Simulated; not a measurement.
Entries from a set of simulations; values are calculated unless marked as measured.

Li2AlW2: relaxing a made-up structure. Symmetry: C2/m, No. 12, monoclinic system. Conventional cell: a = 13.053 Å, b = 4.359 Å, c = 2.650 Å, α = 90.00°, β = 90.05°, γ = 90.00°. W has 3 W at 2.46 to 2.65 Å and 4 Al at 2.75 to 2.91 Å and 5 Li at 2.82 to 2.95 Å nearest. Nearest to Al lie 2 Al at 2.65 Å and 2 Li at 2.66 Å and 8 W at 2.75 to 2.91 Å. Nearest to Li lie 4 Li at 2.55 to 2.65 Å and 1 Al at 2.66 Å and 1 W at 2.82 Å. Farther neighbours are not listed. The calculation used DFT, PBEsol, plane-wave PAW, files of the set soft_1, scalar-relativistic, no spin, cell and ions relaxed at zero pressure; PAW set soft_1 (and 1 further level or step), with cutoff 420 eV, 7×7×9 k-mesh, Fermi-Dirac occupations, smearing width 0.05 eV, PAW set soft 1 in one of its runs. The space group, relaxed is C2/m. The conventional cell is a = 13.053, b = 4.359, c = 2.650 Å; α = 90.0°, β = 90.0°, γ = 90.0° and the volume per atom is 15.08 Å³ (guess 18.66). It took 2 runs, 47 s in all on 4 threads of Intel Xeon Platinum 8375C at 2.90GHz (Ice Lake), shared host (the runs of this entry). Li2AlW2 relaxes to C2/m with a = 13.053, b = 4.359 and c = 2.650 Å. The guessed volume was 24 % too large. Bands cross the Fermi level, so it is a metal or semimetal at this level. The electron count is odd, which forces that without spin polarisation or a larger cell. Spin-orbit coupling is left out, which can matter for elements this heavy. The runs have no spin, and magnetism wasn't tested.

```
W Al Li
1.0
     6.52669   -2.17969    0.02403
     6.52669    2.17969    0.02403
    -0.00757    0.00000    2.65021
W Al Li
2 1 2
Direct
  0.59316 0.59316 0.43336
  0.40684 0.40684 0.56664
  0.00000 0.00000 0.00000
  0.20281 0.20281 0.91389
  0.79719 0.79719 0.08611
```

[Logs are printed without paths, hosts, clocks, repeated set-up lines and the standing remarks that a program may print on its own settings, such as how far it seeks lower states.]

[Hosts, paths, dates, database ids (printed as entryN), source tags and the programs' standing remarks are cut or masked in the printed files.]
